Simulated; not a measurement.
# What other settings do to the phonons of CdF2 monolayer (1T), part 2 of 2

Which inputs matter for the phonons of CdF2 monolayer (1T), and which break the run?

DFT PBE, scalar-relativistic, plane waves, PAW.

So far, highest frequency on the path or at a solved wavevector (cm⁻¹): step 3 (the dispersion) 361.

### 4. Test: a smaller cell

The change under test: a smaller cell. A smaller cell should stiffen most modes. Against the base run the input also has a 2×2×1 q mesh, its own field response in place of the typed tensors and a cap on SCF iterations.

The program solves this slab on a cell height of its own, 27.6 Å, in place of the one typed.

Contents of input.yaml:

```yaml
crystal:
  lattice:
    - [3.3755017898, 0.0, 0.0]
    - [-1.6877508949, 2.9232703005, 0.0]
    - [0.0, 0.0, 26.22]
  atoms:
    - { symbol: Cd, position: [0.0, 0.0, 0.3623188406] }
    - { symbol: F, position: [0.3333333333, 0.6666666667, 0.3983442834] }
    - { symbol: F, position: [0.6666666667, 0.3333333333, 0.3262933978] }
  periodic: [true, true, false]
kpoints:
  mp_grid: { grid: [12, 12, 1] }
hamiltonian:
  xc: pbe
scf:
  occupations: { method: fixed }
  max_iter: 80
output:
  eigenvalues: true
phonons:
  method: dfpt
  dielectric: true
  qmesh: [2, 2, 1]
  temperatures: { t_max: 1000, t_step: 50 }
  qpath:
    path:
      - [0.0, 0.0, 0.0]
      - [0.5, 0.0, 0.0]
      - [0.33333333, 0.33333333, 0.0]
      - [0.0, 0.0, 0.0]
    npoints: 10
  isolated: true
```

Run with:

```console
$ dft run input.yaml --threads 4 --pin off --max-ram 14336MiB --backend cpu --events-out ev --progress --plain --runs-dir out
```

Numbers of over 12 decimals in the logs are rounded to 6 here.

The program printed:

```text
Warning: crystal.periodic: the lattice vector that does not repeat stood 0.000° off the slab's normal, 26.220 Å along it as the deck builds it. The run solves the slab on a vector along the normal, 27.578 Å long, with every atom where it was (on the deck's vector they left 24.33 Å outside them, and the widest stretch free of ions among them is 0.94 Å). A fractional position that the run reports is one of the run's ce [...]
[...]
crystal.periodic: the lattice vector that does not repeat stood 0.000° off the slab's normal, 26.220 Å along it as the deck builds it. The run solves the slab on a vector along the normal, 27.578 Å long, with every atom where it was (on the deck's vector they left 24.33 Å outside them, and the widest stretch free of ions among them is 0.94 Å). A fractional position that the run reports is one of the run's cell, which [...]
[...]
Crystal: 3 atoms, lattice volume = 272.129 Å³
Basis set: ecut = 420 eV, 5361 PW (Γ), exchange–correlation on 48×48×384 points (8 copies of the dense FFT grid, shifted against one another)
Bands: 21, of which v1, the nominal top of the filled ones, is band 17 counted from 1 (16 counted from 0)
Symmetry: 12 space group operations
k-points: 43 of 144 (irreducible under 2 space group operations, time reversal used)
[...]
SCF iter   1: F=—  HF=-9871.647993 eV  |F-HF|=—  |Δ(HF+E_count)|=         —  Δρ=8.48e-4  dr2=5.78e-3  ethr=1.77e-3  ⟨swp⟩=7.3  Hψ=4609  notcnv=0  defer=77
[...]
SCF iter   8: F=-9871.647468 eV  HF=-9871.647468 eV  |F-HF|=6.00e-11  |Δ(HF+E_count)|=   4.11e-9  Δρ=1.32e-7  dr2=3.59e-11  ethr=1.00e-12  ⟨swp⟩=21.5  Hψ=9650  notcnv=0
SCF 1 converged in 8 iterations: F = -9871.647468 eV  dr2 = 3.59e-11
[...]
SCF converged after 8 iterations
Free energy (F): -9871.647468 eV
[...]
Internal energy: -9871.647468 eV  (E = F + TS)
E sigma→0 (E₀):  -9871.647468 eV
Fermi energy:    -8.234474 eV
[...]
--- Band table (eV; the first three rows and the last of 43) ---
  k-point 0: bands = [... 13 lower, -10.1180, -9.8024, -8.2345, -8.2345, -4.1696, -1.2398 (-1.2398°), -0.0451, 0.2463]
  k-point 1: bands = [... 13 lower, -9.9482, -9.7545, -8.3629, -8.2640, -3.9455, -1.0963 (-1.0963°), 0.0724, 0.3740]
  k-point 2: bands = [... 13 lower, -9.9481, -9.6411, -8.6863, -8.3273, -3.3325, -0.6956 (-0.6956°), 0.4227, 0.7522]
  k-point 42: bands = [... 13 lower, -10.5987, -9.9676, -8.8958, -8.6865, -0.2467, 1.8047 (1.8047°), 2.5825, 3.4010]
  ° read free of the cell's end (the report's vacuum.weakly_bound_levels)
[...]
ASR residual: 1.583e-4 → 0.000e0 eV/Å²; symmetrization residual: 1.141e-5 eV/Å²
[...]
ASR residual per site (eV/Å²): 5.04e-5 1.52e-4 1.58e-4
  Γ frequencies (cm⁻¹): 0.00 0.00 0.00 320.44 320.44 335.51 341.38 365.07 365.07
  ε∞ (high-frequency dielectric tensor):
        1.259578    -0.000000     0.000000
        0.000000     1.259578     0.000000
        0.000000    -0.000000     1.084436
[...]
0.569673    -0.000000     0.000000
        0.000000     0.569673     0.000000
        0.000000    -0.000000     0.185305
[...]
Born effective charges Z* (e; rows j = field, columns β = displacement):
    site 0:
         2.53592    0.00000    0.00000
        -0.00000    2.53592   -0.00000
         0.00000    0.00000    0.73105
    site 1:
        -1.26796   -0.00000   -0.00000
         0.00000   -1.26796    0.00000
        -0.00000   -0.00000   -0.36553
    site 2:
        -1.26796   -0.00000   -0.00000
         0.00000   -1.26796    0.00000
        -0.00000   -0.00000   -0.36553
  Z* charge neutrality: 2.460e-5 e pre-enforcement
[...]
optical modes at Γ without the LO–TO term, one row a degenerate level:
      ω (cm⁻¹)  modes    IR ((D/Å)²/amu)
        320.44      2             0.0000
        335.51      1             0.0000
        341.38      1             0.4342
        365.07      2            10.4490
--- Phonons (arbitrary-q DFPT): 2 irreducible q on the 2×2×1 mesh ---
[...]
interpolated dispersion: 31 rows × 9 modes
[...]
zero-point energy: 0.144839 eV/cell   skipped modes (ω ≤ 0): 54, of them read as no rigid motion or as one in doubt: 51 (9.979e-1 modes/cell left out, lowest -85.20 cm⁻¹)   left out of the sums: 1.12e-1 of the cell's modes: C_V's classical limit lies that fraction below 3 k_B per atom; for a crystal, a wire or a layer, F and S can be off by more, and a phonons.interpolated_qmesh denser along its periods is the remedy for the sampling
```

Wall time 1.9 min (4 threads of Arm Neoverse V1, shared host); peak memory 1.3 GiB.

The run finished. A setting was moved off its sound value on purpose, so it serves as a test and not as the result.

The fault put into the input: a cell 5 % too short on each side.

### 5. Test: a typed displacement of 0.002 Å

The change under test: a typed displacement of 0.002 Å. A short step drowns in force noise and a long one picks up anharmonic terms. Against the base run the input also has finite displacements, to which this key belongs, in place of linear response, in a 2×2×1 supercell and no typed dielectric and Born tensors.

input.yaml, as its differences from that of step 4:

```diff
@@ -2,5 +2,5 @@
   lattice:
-    - [3.3755017898, 0.0, 0.0]
-    - [-1.6877508949, 2.9232703005, 0.0]
-    - [0.0, 0.0, 26.22]
+    - [3.5531597788, 0.0, 0.0]
+    - [-1.7765798894, 3.0771266321, 0.0]
+    - [0.0, 0.0, 27.6]
   atoms:
@@ -16,3 +16,2 @@
   occupations: { method: fixed }
-  max_iter: 80
 output:
@@ -20,5 +19,4 @@
 phonons:
-  method: dfpt
-  dielectric: true
-  qmesh: [2, 2, 1]
+  method: fd
+  supercell: [2, 2, 1]
   temperatures: { t_max: 1000, t_step: 50 }
@@ -31,2 +29,2 @@
     npoints: 10
-  isolated: true
+  amplitude: 0.002
```

The program printed:

```text
[...]
Crystal: 12 atoms, lattice volume = 1207.061 Å³
Basis set: ecut = 420 eV, 23595 PW (Γ), exchange–correlation on 96×96×384 points (8 copies of the dense FFT grid, shifted against one another)
Bands: 82, of which v1, the nominal top of the filled ones, is band 68 counted from 1 (67 counted from 0)
Symmetry: 48 space group operations
k-points: 7 of 36
[...]
SCF iter   1: F=—  HF=-39487.825130 eV  |F-HF|=—  |Δ(HF+E_count)|=         —  Δρ=2.37e-8  dr2=3.74e-12  ethr=1.00e-12  ⟨swp⟩=3.0  Hψ=1386  notcnv=0
[...]
SCF iter   2: F=-39487.825130 eV  HF=-39487.825130 eV  |F-HF|=5.09e-11  |Δ(HF+E_count)|=  1.38e-10  Δρ=8.36e-9  dr2=4.05e-13  ethr=1.00e-12  ⟨swp⟩=5.1  Hψ=1926  notcnv=0
SCF 1 converged in 2 iterations: F = -39487.825130 eV  dr2 = 4.05e-13
[...]
Symmetry: 2 space group operations
k-points: 13 of 36 (time reversal used)
iter 1 solved again at ethr=2.51e-9 eV; its pass at ethr=3.10e-3 eV (dr2=3.41e-6 eV) is discarded
SCF iter   1: F=—  HF=-39487.825248 eV  |F-HF|=—  |Δ(HF+E_count)|=         —  Δρ=2.83e-5  dr2=9.65e-6  ethr=2.51e-9  ⟨swp⟩=4.7  Hψ=4572  notcnv=0  defer=86
eigensolver tolerance schedule calibrated: the retry pair's looser diagonalisation under-reported the residual by θ = 0.65 (0.11/decade); ethr = c·dr2/N_el runs at the constant in force after the calibration composes with the one it found (an armed cap, an earlier calibration), c = 8.9e-2
[...]
SCF iter   2: F=—  HF=-39487.825120 eV  |F-HF|=—  |Δ(HF+E_count)|=   1.27e-4  Δρ=1.27e-5  dr2=1.31e-6  ethr=2.51e-9  ⟨swp⟩=2.2  Hψ=1578  notcnv=0  defer=86
[...]
SCF iter   9: F=-39487.825120 eV  HF=-39487.825120 eV  |F-HF|=1.96e-10  |Δ(HF+E_count)|=  4.37e-11  Δρ=8.91e-9  dr2=4.12e-13  ethr=1.00e-12  ⟨swp⟩=7.0  Hψ=4874  notcnv=0
SCF 2 converged in 9 iterations: F = -39487.825120 eV  dr2 = 4.12e-13
[...]
SCF iter   5: F=-39487.825120 eV  HF=-39487.825120 eV  |F-HF|=1.46e-11  |Δ(HF+E_count)|=  2.18e-11  Δρ=1.75e-8  dr2=1.95e-12  ethr=1.00e-12  ⟨swp⟩=7.0  Hψ=6011  notcnv=0
SCF 3 converged in 5 iterations: F = -39487.825120 eV  dr2 = 1.95e-12
[...]
SCF iter   8: F=-39487.825112 eV  HF=-39487.825112 eV  |F-HF|=8.73e-11  |Δ(HF+E_count)|=  7.28e-11  Δρ=1.84e-8  dr2=1.56e-12  ethr=1.00e-12  ⟨swp⟩=8.1  Hψ=5827  notcnv=0
SCF 4 converged in 8 iterations: F = -39487.825112 eV  dr2 = 1.56e-12
[...]
SCF iter   5: F=-39487.825112 eV  HF=-39487.825112 eV  |F-HF|=3.27e-10  |Δ(HF+E_count)|=  7.28e-11  Δρ=1.39e-8  dr2=1.54e-12  ethr=1.00e-12  ⟨swp⟩=7.0  Hψ=6093  notcnv=0
SCF 5 converged in 5 iterations: F = -39487.825112 eV  dr2 = 1.54e-12
SCF converged after 2 iterations
Free energy (F): -39487.825130 eV
[...]
Internal energy: -39487.825130 eV  (E = F + TS)
E sigma→0 (E₀):  -39487.825130 eV
Fermi energy:    -8.792105 eV
[...]
--- Forces (eV/Å), atoms counted from 1 ---
  atom   1  Cd    -0.00000000    -0.00000000     0.00000000
  atom   2  F     -0.00000000     0.00000000    -0.00001391
  atom   3  F      0.00000000    -0.00000000     0.00001391
  atom   4  Cd    -0.00000000    -0.00000000    -0.00000000
  atom   5  F     -0.00000000     0.00000000    -0.00001391
  atom   6  F      0.00000000    -0.00000000     0.00001391
  atom   7  Cd     0.00000000    -0.00000000    -0.00000000
  atom   8  F     -0.00000000     0.00000000    -0.00001391
  atom   9  F      0.00000000    -0.00000000     0.00001391
  atom  10  Cd    -0.00000000    -0.00000000     0.00000000
  atom  11  F     -0.00000000     0.00000000    -0.00001391
  atom  12  F      0.00000000    -0.00000000     0.00001391
  max |Σ_I F_I| component: 1.01e-18 eV/Å
--- Band table (eV; the first three rows and the last of 7) ---
  k-point 0: bands = [... 64 lower, -8.8049, -8.8049, -8.7921, -8.7921, -4.9213, -1.5252 (-1.5252°), -1.4174 (-1.4174°), -1.4174 (-1.4174°), ... 10 higher]
  k-point 1: bands = [... 64 lower, -8.8538, -8.8538, -8.8142, -8.8078, -4.7270, -1.8130 (-1.8130°), -1.4737 (-1.4736°), -1.4737 (-1.4736°), ... 10 higher]
  k-point 2: bands = [... 64 lower, -8.9557, -8.9557, -8.8370, -8.8353, -4.1963, -2.6019, -1.5659, -1.5659, ... 10 higher]
  k-point 6: bands = [... 64 lower, -9.0481, -8.9431, -8.9431, -8.9431, -3.0457, -3.0457, -3.0457, -0.9961, ... 10 higher]
  ° read free of the cell's end (the report's vacuum.weakly_bound_levels)
--- Phonons: 4 displaced members + reference (amplitude 0.002 Å, Σ member SCF iterations 27) ---
  symmetry images taken by strict's conditions (phonons.symmetry_images: auto; settled by no image being taken that strict refuses)
  ASR residual: 2.828e-4 → 0.000e0 eV/Å²; symmetrization residual: 4.524e-5 eV/Å²
  largest component of a force at the reference: 1.4e-5 eV/Å
  ASR residual per site (eV/Å²): 2.83e-4 9.75e-5 9.75e-5
  Γ frequencies (cm⁻¹): 0.00 0.00 0.00 228.43 228.43 252.48 252.48 287.38 303.88
[...]
```

It took 1.7 min on 4 threads; peak memory 2.6 GiB; 6.7 min of CPU time.

Numbers from this step:

| Item | Value |
| --- | --- |
| atoms in the supercell | 12 |
| sum-rule residual before enforcement | 2.83e-4 eV/Å² |
| lowest frequency on the path | -26.59 cm⁻¹ |
| highest frequency on the path or at a solved wavevector | 355.3 cm⁻¹ |

Without the LO-TO term. Patterns of degenerate modes are one choice out of their space. Modes at Γ, with each element's share of the kinetic energy:

```
mode  frequency (cm⁻¹)  symmetry  Cd %  F %
   1               0.0  acoustic    75   25
   2               0.0  acoustic    75   25
   3               0.0  acoustic    75   25
   4             228.4        Eg     0  100
   5             228.4        Eg     0  100
   6             252.5        Eu    25   75
   7             252.5        Eu    25   75
   8             287.4       A1g     0  100
   9             303.9       A2u    25   75
```

With finite displacements and a typed displacement of 0.002 Å in place of linear response, the modes at Γ move by less than 0.1 cm⁻¹.

### 6. Test: Gaussian smearing 0.3 eV

The change under test: Gaussian smearing 0.3 eV. Smearing changes how the states near the Fermi level or the gap screen a displacement. Against the base run the input also has a 2×2×1 q mesh and no typed dielectric and Born tensors.

input.yaml, as its differences from that of step 5:

```diff
@@ -15,3 +15,3 @@
 scf:
-  occupations: { method: fixed }
+  occupations: { method: gaussian, width: 0.3 }
 output:
@@ -19,4 +19,4 @@
 phonons:
-  method: fd
-  supercell: [2, 2, 1]
+  method: dfpt
+  qmesh: [2, 2, 1]
   temperatures: { t_max: 1000, t_step: 50 }
@@ -29,2 +29 @@
     npoints: 10
-  amplitude: 0.002
```

The program printed:

```text
[...]
Crystal: 3 atoms, lattice volume = 301.765 Å³
Basis set: ecut = 420 eV, 5811 PW (Γ), exchange–correlation on 48×48×384 points (8 copies of the dense FFT grid, shifted against one another)
Bands: 21, of which v1, the nominal top of the filled ones, is band 17 counted from 1 (16 counted from 0)
Symmetry: 12 space group operations
k-points: 19 of 144 (irreducible under 6 space group operations, time reversal used)
[...]
SCF iter   1: F=—  HF=-9871.955716 eV  |F-HF|=—  |Δ(HF+E_count)|=         —  Δρ=5.04e-4  dr2=3.82e-3  ethr=1.77e-3  ⟨swp⟩=7.8  Hψ=2346  notcnv=0
[...]
SCF iter  10: F=-9871.956282 eV  HF=-9871.956282 eV  |F-HF|=2.00e-11  |Δ(HF+E_count)|=    0.00e0  Δρ=1.16e-8  dr2=2.20e-13  ethr=1.00e-12  ⟨swp⟩=15.7  Hψ=3002  notcnv=0
SCF 1 converged in 10 iterations: F = -9871.956282 eV  dr2 = 2.20e-13
[...]
WARN: eigensolver did not converge (k=4): 1 band(s) unlocked after 2 eigensolves, warm-restarted (20 sweeps on the last) at ethr=1.74e-12 eV (storage-precision floor; scheduled 1.00e-12 eV) (lowest unlocked band 20, counted from 0; max residual 1.27e-4 eV among the unlocked bands, 1.27e-4 eV over every band; other slots of this pass that fall short are told together in one closing line; warning suppressed until the next SCF loop or pass starts)
WARN: eigensolver did not converge in 5 slots of this pass, the one above among them; of largest residual over every band (k=13): 1 band(s) unlocked (lowest unlocked band 20, counted from 0; max residual 1.02e-3 eV among the unlocked bands, 1.02e-3 eV over every band); of lowest unlocked band (k=4): band 20
[...]
SCF converged after 10 iterations
Free energy (F): -9871.956282 eV
[...]
Internal energy: -9871.956282 eV  (E = F + TS)
E sigma→0 (E₀):  -9871.956282 eV
Fermi energy:    -6.826951 eV
[...]
--- Band table (eV; the first three rows and the last of 19) ---
  k-point 0: bands = [... 13 lower, -9.9415, -9.5933, -8.7921, -8.7921, -4.9213, -1.5252 (-1.5252°), -0.0940, 0.2046]
  k-point 1: bands = [... 13 lower, -9.9133, -9.5643, -8.8848, -8.8078, -4.7270, -1.3908 (-1.3908°), 0.0091, 0.3192]
  k-point 2: bands = [... 13 lower, -9.9567, -9.4918, -9.1125, -8.8370, -4.1963, -1.0136 (-1.0136°), 0.3157, 0.6597]
  k-point 18: bands = [... 13 lower, -10.5235, -10.2454, -9.0481, -9.0481, -0.9961, 2.0902, 2.3039, 2.3039]
  ° read free of the cell's end (the report's vacuum.weakly_bound_levels)
[...]
ASR residual: 2.219e-5 → 0.000e0 eV/Å²; symmetrization residual: 9.194e-6 eV/Å²
[...]
ASR residual per site (eV/Å²): 1.34e-5 2.22e-5 2.21e-5
  Γ frequencies (cm⁻¹): 0.00 0.00 0.00 228.43 228.43 252.48 252.48 287.38 303.89
--- Phonons (arbitrary-q DFPT): 2 irreducible q on the 2×2×1 mesh ---
[...]
interpolated dispersion: 31 rows × 9 modes
[...]
```

Run time: 91 s. Hardware: 4 threads; peak memory 1.2 GiB; 5.9 min of CPU time.

This step gave:

```
sum-rule residual before enforcement                  : 2.22e-5 eV/Å²
lowest frequency on the path                          : -26.60 cm⁻¹
lowest mode on the q mesh (acoustic modes at Γ apart) : 48.56 cm⁻¹
```

Frequencies (cm⁻¹) solved at each irreducible wavevector; negative means imaginary. Frequencies by wavevector, by row:

```
q in reciprocal lattice units  star  mode 1  mode 2  mode 3  mode 4  mode 5  mode 6  mode 7  mode 8  mode 9
                        0 0 0     1       0       0       0   228.4   228.4   252.5   252.5   287.4   303.9
                     0 -0.5 0     3    48.6      91   150.5     185   218.6   252.6   300.4   305.1   355.2
```

Without the LO-TO term. Patterns of degenerate modes are one choice out of their space. Modes at Γ, with each element's share of the kinetic energy:

```
mode  frequency (cm⁻¹)  symmetry  Cd %  F %
   1               0.0  acoustic    75   25
   2               0.0  acoustic    75   25
   3               0.0  acoustic    75   25
   4             228.4        Eg     0  100
   5             228.4        Eg     0  100
   6             252.5        Eu    25   75
   7             252.5        Eu    25   75
   8             287.4       A1g     0  100
   9             303.9       A2u    25   75
```

With Gaussian smearing 0.3 eV the modes at Γ move by less than 0.1 cm⁻¹. The gap is many times the width, so the smearing changes the occupations by next to nothing.

### 7. What came out

| Quantity | Value |
| --- | --- |
| highest optical mode at the zone centre (no LO-TO term), base | 304 cm⁻¹ |
| lowest optical zone-centre mode, base | 228 cm⁻¹ |
| highest optical mode at the zone centre (no LO-TO term), a typed displacement of 0.002 Å | 304 cm⁻¹ |
| lowest optical zone-centre mode, a typed displacement of 0.002 Å | 228 cm⁻¹ |
| highest optical mode at the zone centre (no LO-TO term), Gaussian smearing 0.3 eV | 304 cm⁻¹ |
| lowest optical zone-centre mode, Gaussian smearing 0.3 eV | 228 cm⁻¹ |

In words: Of the tests that ran, the largest move (112.6 cm⁻¹) comes with a smaller cell. With a smaller cell the modes at Γ move by up to 112.6 cm⁻¹, and the result is not to be trusted. With finite displacements and a typed displacement of 0.002 Å in place of linear response, the modes at Γ move by less than 0.1 cm⁻¹. With Gaussian smearing 0.3 eV the modes at Γ move by less than 0.1 cm⁻¹. The gap is many times the width, so the smearing changes the occupations by next to nothing. In a sheet or slab the interpolated bending branch near Γ is rough, since the rotational sum rule isn't imposed. Dielectric tensors refer to the cell with its vacuum. The starting cell was built on a prototype and not taken from a measurement. These are harmonic frequencies at zero temperature: anharmonic shifts, linewidths and thermal expansion are left out.

[Logs are printed without paths, hosts, clocks, repeated set-up lines and the standing remarks that a program may print on its own settings, such as how far it seeks lower states.]

[Hosts, paths, dates, database ids (printed as entryN), source tags and the programs' standing remarks are cut or masked in the printed files.]
